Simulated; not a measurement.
Records of electronic-structure calculations.

## Phonon-limited resistivity of FeW2 in the C11b ordering

Symmetry: I4/mmm, No. 139, tetragonal system. Conventional cell: a = 3.131 Å, b = 3.131 Å, c = 8.986 Å, α = 90.00°, β = 90.00°, γ = 90.00°. Nearest to Fe lie 8 W at 2.65 Å. Nearest to W lie 4 Fe at 2.65 Å and 5 W at 2.71 to 2.93 Å. Farther neighbours are not listed.

```yaml
method: DFT PBE, scalar-relativistic, plane waves, PAW
program: unnamed code
settings_of_one_run: cutoff 420 eV, 9×9×9 k-mesh, Gaussian occupations, smearing width 0.15 eV, collinear spin, 16×16×16 scattering mesh, 3×3×3 q-mesh, starting moments 2.19 0 0 μB
cost: 10 runs, 31 min in all on 4 threads of Arm Neoverse V2, shared host (the runs of this entry)
notes: The structure was built from a prototype and need not be the compound’s stable phase. The run is spin-polarised, with a total moment of 2.00 μB a cell (absolute 2.21). The program’s warnings: phonon interpolation lacks quadrupole term. No spin–orbit coupling, which matters for W. The structure is a hand-built model. By the run’s own test, which takes the component that moves most, the resistivity at 300 K moves by 7 % between its two finest scattering meshes, so it is not converged. In the run quoted no mode is imaginary at the wavevectors of the 3×3×3 mesh; wavevectors off that mesh are interpolated. Only scattering by harmonic phonons counts; impurities, grain boundaries, magnons and spin disorder and thermal expansion are left out. The magnetic order is the one started from and need not be the ground state. The structure was built by hand as an ordered model, and its stability against other phases was not tested.
run: PBE, q 3×3×3, k 9×9×9, scattering 16×16×16
coupling_constant_lambda: spin up: 0.948; spin down: 0.503
log_mean_phonon_energy_omega_log: spin up: 14.3 meV; spin down: 15.0 meV
states_at_the_fermi_level: spin up: 1.42 states/eV/spin/cell; spin down: 0.864 states/eV/spin/cell
resistivity_at_300_k: 24.1, 24.1, 20.5 μΩ cm (xx, yy, zz)
drude_plasma_energy: spin up: 3.23, 3.23, 3.46 eV (xx, yy, zz); spin down: 4.18, 4.18, 4.47 eV (xx, yy, zz)
resistivity_times_mean_free_path: 9.20, 9.20, 7.76 × 10⁻¹⁶ Ω m² (xx, yy, zz)
hall_coefficient_at_300_k: 31, 31, 27 (field along x, y, z) × 10⁻¹¹ m³/C
change_between_its_two_finest_scattering_meshes: λ 6 %, resistivity at 300 K 7 %
time_of_that_run: 17 min
```

On the last rung that gave a resistivity at the base settings (q 3×3×3, k 9×9×9, scattering 16×16×16), FeW2 in the C11b ordering has λ = 0.78 and a phonon-limited resistivity of 22.9 μΩ cm at 300 K. The coupling is strong (λ = 0.78), so phonons raise the electrons' mass at the Fermi surface by about 78 % in the mean of the spin channels, weighted by their densities of states.

[Logs are printed without paths, hosts, clocks, repeated set-up lines and the standing remarks that a program may print on its own settings, such as how far it seeks lower states.]

[Hosts, paths, dates, database ids (printed as entryN), source tags and the programs' standing remarks are cut or masked in the printed files.]
